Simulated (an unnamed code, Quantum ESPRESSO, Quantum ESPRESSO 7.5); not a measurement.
# Ballistic transmission: Bi chain with one atom pushed 0.5 Å aside at constant bond length

How well does the junction conduct in the ballistic limit? It is: Bi chain with one atom pushed 0.5 Å aside at constant bond length.

Main program and level: Quantum ESPRESSO 7.5; plane-wave DFT, LDA, PseudoDojo norm-conserving pseudopotentials (cross-check by the unnamed code with PAW datasets).

**1. Set-up**

The cell holds 9 atoms: 9 Bi. Cell: a = 7.500 Å, b = 7.500 Å, c = 26.013 Å, α = 90.0°, β = 90.0°, γ = 90.0°. Regions: left lead, 4 atoms (4 Bi); channel, 1 atom (1 Bi); right lead, 4 atoms (4 Bi). Vacuum lies along a and b. The structure is stacked along c, and the current runs across the ab planes.

As a file:

```cif
data_structure
_symmetry_space_group_name_H-M 'P 1'
_symmetry_Int_Tables_number 1
_cell_length_a 7.5000
_cell_length_b 7.5000
_cell_length_c 26.0131
_cell_angle_alpha 90.000
_cell_angle_beta 90.000
_cell_angle_gamma 90.000
_cell_volume 1463.24
loop_
_atom_site_label
_atom_site_type_symbol
_atom_site_fract_x
_atom_site_fract_y
_atom_site_fract_z
_atom_site_occupancy
Bi1 Bi 0.50000 0.50000 0.00000 1
Bi2 Bi 0.50000 0.50000 0.11148 1
Bi3 Bi 0.50000 0.50000 0.22296 1
Bi4 Bi 0.50000 0.50000 0.33445 1
Bi5 Bi 0.56667 0.50000 0.44426 1
Bi6 Bi 0.50000 0.50000 0.55407 1
Bi7 Bi 0.50000 0.50000 0.66555 1
Bi8 Bi 0.50000 0.50000 0.77704 1
Bi9 Bi 0.50000 0.50000 0.88852 1
```

**2. SCF with pw.x**

One periodic cell holds a stretch of lead, the junction and more lead; the atoms stay as built.

The input, scf.in:

```
&control
  prefix = 'scf'
  outdir = './out'
  pseudo_dir = './pseudo'
  calculation = 'scf'
  tprnfor = .true.
/
&system
  ibrav = 0
  nat = 9
  ntyp = 1
  ecutwfc = 58
  ecutrho = 232
  occupations = 'smearing'
  smearing = 'mv'
  degauss = 0.01
/
&electrons
  conv_thr = 1e-07
  mixing_beta = 0.25
  electron_maxstep = 120
  mixing_mode = 'local-TF'
/
ATOMIC_SPECIES
  Bi  208.9804  Bi.dojo-sr-lda-0.4.1-standard.upf
CELL_PARAMETERS angstrom
  7.50000000000000 0.00000000000000 0.00000000000000
  0.00000000000000 7.50000000000000 0.00000000000000
  0.00000000000000 0.00000000000000 26.01314274283428
ATOMIC_POSITIONS crystal
  Bi  0.500000000000 0.500000000000 0.000000000000
  Bi  0.500000000000 0.500000000000 0.111482108435
  Bi  0.500000000000 0.500000000000 0.222964216871
  Bi  0.500000000000 0.500000000000 0.334446325306
  Bi  0.566666667000 0.500000000000 0.444258945782
  Bi  0.500000000000 0.500000000000 0.554071566259
  Bi  0.500000000000 0.500000000000 0.665553674694
  Bi  0.500000000000 0.500000000000 0.777035783129
  Bi  0.500000000000 0.500000000000 0.888517891565
K_POINTS automatic
  1 1 3 0 0 0
```

Launch:

```
> OMP_NUM_THREADS=1 mpirun -n 4 pw.x -nk 1 -in scf.in > scf.out
```

Output:

```text
Program PWSCF v.7.5 starts
[citation notice left out]

     Parallel version (MPI & OpenMP), running on       4 processor cores
     Number of MPI processes:                 4
     Threads/MPI process:                     1

     MPI processes distributed on     1 nodes
[...]
Current dimensions of program PWSCF are:
     Max number of different atomic species (ntypx) = 10
     Max number of k-points (npk) =  40000
     Max angular momentum in pseudopotentials (lmaxx) =  4
     Message from routine setup:
     using ibrav=0 with symmetry is DISCOURAGED, use correct ibrav instead

     R & G space division:  proc/nbgrp/npool/nimage =       4
     Subspace diagonalization in iterative solution of the eigenvalue problem:
     a serial algorithm will be used

     Parallelization info
     --------------------
     sticks:   dense  smooth     PW     G-vecs:    dense   smooth      PW
     Min         926     926    237               147344   147344   18763
     Max         927     927    238               147365   147365   18766
     Sum        3705    3705    949               589399   589399   75059

     Using Slab Decomposition

     bravais-lattice index     =            0
     lattice parameter (alat)  =      14.1729  a.u.
     unit-cell volume          =    9874.4281 (a.u.)^3
     number of atoms/cell      =            9
     number of atomic types    =            1
     number of electrons       =       135.00
     number of Kohn-Sham states=           82
     kinetic-energy cutoff     =      58.0000  Ry
     charge density cutoff     =     232.0000  Ry
     scf convergence threshold =      1.0E-07
     mixing beta               =       0.2500
     number of iterations used =            8  local-TF  mixing
     Exchange-correlation= SLA  PW   NOGX NOGC
                           (   1   4   0   0   0   0   0)

     celldm(1)=  14.172946  celldm(2)=   0.000000  celldm(3)=   0.000000
     celldm(4)=   0.000000  celldm(5)=   0.000000  celldm(6)=   0.000000

     crystal axes: (cart. coord. in units of alat)
               a(1) = (   1.000000   0.000000   0.000000 )
               a(2) = (   0.000000   1.000000   0.000000 )
               a(3) = (   0.000000   0.000000   3.468419 )

     reciprocal axes: (cart. coord. in units 2 pi/alat)
               b(1) = (  1.000000  0.000000  0.000000 )
               b(2) = (  0.000000  1.000000  0.000000 )
               b(3) = (  0.000000  0.000000  0.288316 )

     PseudoPot. # 1 for Bi read from file:
     ./pseudo/Bi.dojo-sr-lda-0.4.1-standard.upf
     Pseudo is Norm-conserving + core correction, Zval = 15.0
     Generated using ONCVPSP code by D. R. Hamann
     Using radial grid of 1454 points,  6 beta functions with:
                l(1) =   0
                l(2) =   0
                l(3) =   1
                l(4) =   1
                l(5) =   2
                l(6) =   2

     atomic species   valence    mass     pseudopotential
     Bi               15.00   208.98040     Bi( 1.00)

      2 Sym. Ops. (no inversion) found

   Cartesian axes

     site n.     atom                  positions (alat units)
         1        Bi     tau(   1) = (   0.5000000   0.5000000   0.0000000  )
         2        Bi     tau(   2) = (   0.5000000   0.5000000   0.3866667  )
         3        Bi     tau(   3) = (   0.5000000   0.5000000   0.7733333  )
         4        Bi     tau(   4) = (   0.5000000   0.5000000   1.1600000  )
         5        Bi     tau(   5) = (   0.5666667   0.5000000   1.5408762  )
         6        Bi     tau(   6) = (   0.5000000   0.5000000   1.9217524  )
         7        Bi     tau(   7) = (   0.5000000   0.5000000   2.3084190  )
         8        Bi     tau(   8) = (   0.5000000   0.5000000   2.6950857  )
         9        Bi     tau(   9) = (   0.5000000   0.5000000   3.0817524  )

     number of k points=     2  Marzari-Vanderbilt smearing, width (Ry)=  0.0100
                       cart. coord. in units 2pi/alat
        k(    1) = (   0.0000000   0.0000000   0.0000000), wk =   0.6666667
        k(    2) = (   0.0000000   0.0000000   0.0961053), wk =   1.3333333

     Dense  grid:   589399 G-vectors     FFT dimensions: (  72,  72, 240)

     Estimated max dynamical RAM per process >     292.07 MB

     Estimated total dynamical RAM >       1.14 GB

     Initial potential from superposition of free atoms

     starting charge     134.9939, renormalised to     135.0000

     negative rho (up, down):  1.943E-07 0.000E+00
     Starting wfcs are   81 randomized atomic wfcs +    1 random wfcs

     total cpu time spent up to now is        2.0 secs

     per-process dynamical memory:   177.3 Mb

     Self-consistent Calculation

     iteration #  1     ecut=    58.00 Ry     beta= 0.25
     Davidson diagonalization with overlap
     ethr =  1.00E-02,  avg # of iterations =  8.5

     Threshold (ethr) on eigenvalues was too large:
     Diagonalizing with lowered threshold

     Davidson diagonalization with overlap
     ethr =  2.58E-05,  avg # of iterations =  7.5

     total cpu time spent up to now is       15.7 secs

     total energy              =   -1473.58791070 Ry
     estimated scf accuracy    <       0.04853234 Ry

     iteration #  2     ecut=    58.00 Ry     beta= 0.25
[...]
total energy              =   -1473.57122543 Ry
     estimated scf accuracy    <       0.03342659 Ry

     iteration #  3     ecut=    58.00 Ry     beta= 0.25
[...]
total energy              =   -1473.57642113 Ry
     estimated scf accuracy    <       0.00140214 Ry

     iteration #  4     ecut=    58.00 Ry     beta= 0.25
[...]
negative rho (up, down):  2.003E-05 0.000E+00

[...]
total energy              =   -1473.57655653 Ry
     estimated scf accuracy    <       0.00080584 Ry

     iteration #  5     ecut=    58.00 Ry     beta= 0.25
[...]
negative rho (up, down):  1.244E-05 0.000E+00

[...]
total energy              =   -1473.57663598 Ry
     estimated scf accuracy    <       0.00011292 Ry

     iteration #  6     ecut=    58.00 Ry     beta= 0.25
[...]
total energy              =   -1473.57667530 Ry
     estimated scf accuracy    <       0.00005120 Ry

     iteration #  7     ecut=    58.00 Ry     beta= 0.25
[...]
negative rho (up, down):  1.104E-07 0.000E+00

[...]
total energy              =   -1473.57668185 Ry
     estimated scf accuracy    <       0.00000316 Ry

     iteration #  8     ecut=    58.00 Ry     beta= 0.25
[...]
total energy              =   -1473.57668282 Ry
     estimated scf accuracy    <       0.00000097 Ry

     iteration #  9     ecut=    58.00 Ry     beta= 0.25
[...]
negative rho (up, down):  2.474E-08 0.000E+00

[...]
total energy              =   -1473.57668290 Ry
     estimated scf accuracy    <       0.00000016 Ry

     iteration # 10     ecut=    58.00 Ry     beta= 0.25
[...]
End of self-consistent calculation

          k = 0.0000 0.0000 0.0000 ( 73659 PWs)   bands (ev):

   -24.6500 -24.5694 -24.5538 -24.3548 -24.3459 -24.2990 -24.2919 -24.2901
   -24.2853 -24.2348 -24.2334 -24.2306 -24.2221 -24.1624 -24.1575 -24.1472
   -24.1462 -24.1462 -24.1453 -24.1432 -24.1416 -24.1413 -24.1409 -24.1331
   -24.1326 -24.1300 -24.1294 -24.1238 -24.1231 -24.1230 -24.1223 -24.1174
   -24.1169 -24.1167 -24.1149 -24.0969 -24.0753 -24.0549 -24.0541 -24.0428
   -24.0338 -24.0221 -24.0131 -23.8865 -23.8746 -13.4167 -13.2003 -13.1963
   -12.5385 -12.5347 -11.4542 -11.4528 -10.2582 -10.2525  -4.9791  -4.9383
    -3.1744  -3.1431  -2.9843  -2.9542  -2.8953  -2.8937  -2.6190  -2.5615
    -2.1839  -2.1822  -2.1383  -2.1066  -1.1835  -1.1578  -1.1330  -1.1326
    -0.2581  -0.1527  -0.1237  -0.1194   0.7490   0.8175   1.4300   1.6319
     1.6403   2.3171

          k = 0.0000 0.0000 0.0961 ( 73691 PWs)   bands (ev):

   -24.6409 -24.6081 -24.4997 -24.4261 -24.3039 -24.2982 -24.2923 -24.2771
   -24.2628 -24.2570 -24.2556 -24.2038 -24.2036 -24.1879 -24.1733 -24.1460
   -24.1456 -24.1452 -24.1440 -24.1405 -24.1402 -24.1397 -24.1351 -24.1340
   -24.1323 -24.1323 -24.1271 -24.1259 -24.1251 -24.1226 -24.1197 -24.1191
   -24.1179 -24.1173 -24.1085 -24.1025 -24.0773 -24.0759 -24.0576 -24.0376
   -24.0369 -24.0258 -23.9700 -23.9176 -23.8606 -13.3926 -13.3198 -13.0275
   -12.8069 -12.2180 -11.8545 -11.0302 -10.6132 -10.0379  -5.3035  -4.3529
    -3.5913  -3.1153  -3.1144  -3.0319  -2.9999  -2.7294  -2.7050  -2.4673
    -2.4664  -1.9778  -1.8604  -1.5676  -1.5065  -1.4548  -0.7670  -0.7568
    -0.6023  -0.4058  -0.2330  -0.0092   0.0424   1.4514   1.5199   1.7861
     1.7906   2.2015

     the Fermi energy is    -1.6403 ev

!    total energy              =   -1473.57668292 Ry
     estimated scf accuracy    <       0.00000003 Ry
     smearing contrib. (-TS)   =       0.00044345 Ry
     internal energy E=F+TS    =   -1473.57712637 Ry

     The total energy is F=E-TS. E is the sum of the following terms:
     one-electron contribution =   -1515.75005359 Ry
     hartree contribution      =     778.86691224 Ry
     xc contribution           =    -383.91881397 Ry
     ewald contribution        =    -352.77517105 Ry

     convergence has been achieved in  10 iterations

     Forces acting on atoms (cartesian axes, Ry/au):

     atom    1 type  1   force =     0.00107418    0.00000000    0.00081898
     atom    2 type  1   force =    -0.00284556    0.00000000   -0.00062622
     atom    3 type  1   force =     0.00410961    0.00000000    0.00026090
     atom    4 type  1   force =    -0.00119829    0.00000000   -0.00005993
     atom    5 type  1   force =    -0.00228125    0.00000000    0.00000104
     atom    6 type  1   force =    -0.00119867    0.00000000    0.00006084
     atom    7 type  1   force =     0.00411137    0.00000000   -0.00026200
     atom    8 type  1   force =    -0.00284501    0.00000000    0.00062609
     atom    9 type  1   force =     0.00107364    0.00000000   -0.00081970

     Total force =     0.007914     Total SCF correction =     0.000282

[...]
=------------------------------------------------------------------------------=
   JOB DONE.
=------------------------------------------------------------------------------=
```

Elapsed: 70 s, on 4 MPI ranks of Arm Neoverse V2, shared host; peak memory 1.5 GiB.

Read from the output:

| Quantity | Value |
| --- | --- |
| free energy | -20049.0321 eV |
| Fermi energy | -1.640 eV |

The program's own clock; routines nest. Time by routine:

```tsv
routine	wall time (s)	calls
PWSCF	69.8	1
electrons	66.78	1
c_bands	52.23	11
cegterg	51.05	22
h_psi	36.14	96
fftw	29.11	10492
vloc_psi	26.46	96
mix_rho	8.08	11
sum_band	6.2	11
calbec	5.31	104
h_psi:calbec	4.63	96
add_vuspsi	4.62	96
ffts	4.42	1000
init_run	1.96	1
```

The run needed 10 iterations to bring the estimated error under 1e-07 Ry; the largest force on any atom, held or free, is 0.11 eV/Å.

(Continued in part 2 of 4.)

[Logs are printed without paths, hosts, clocks, repeated set-up lines and the standing remarks that a program may print on its own settings, such as how far it seeks lower states.]

[Hosts, paths, dates, database ids (printed as entryN), source tags and the programs' standing remarks are cut or masked in the printed files.]

[Maps of the electrostatic potential energy from the unnamed code leave out the sawtooth potential of an applied field or a dipole correction, so their vacuum need not be flat; planar profiles and work functions include it.]
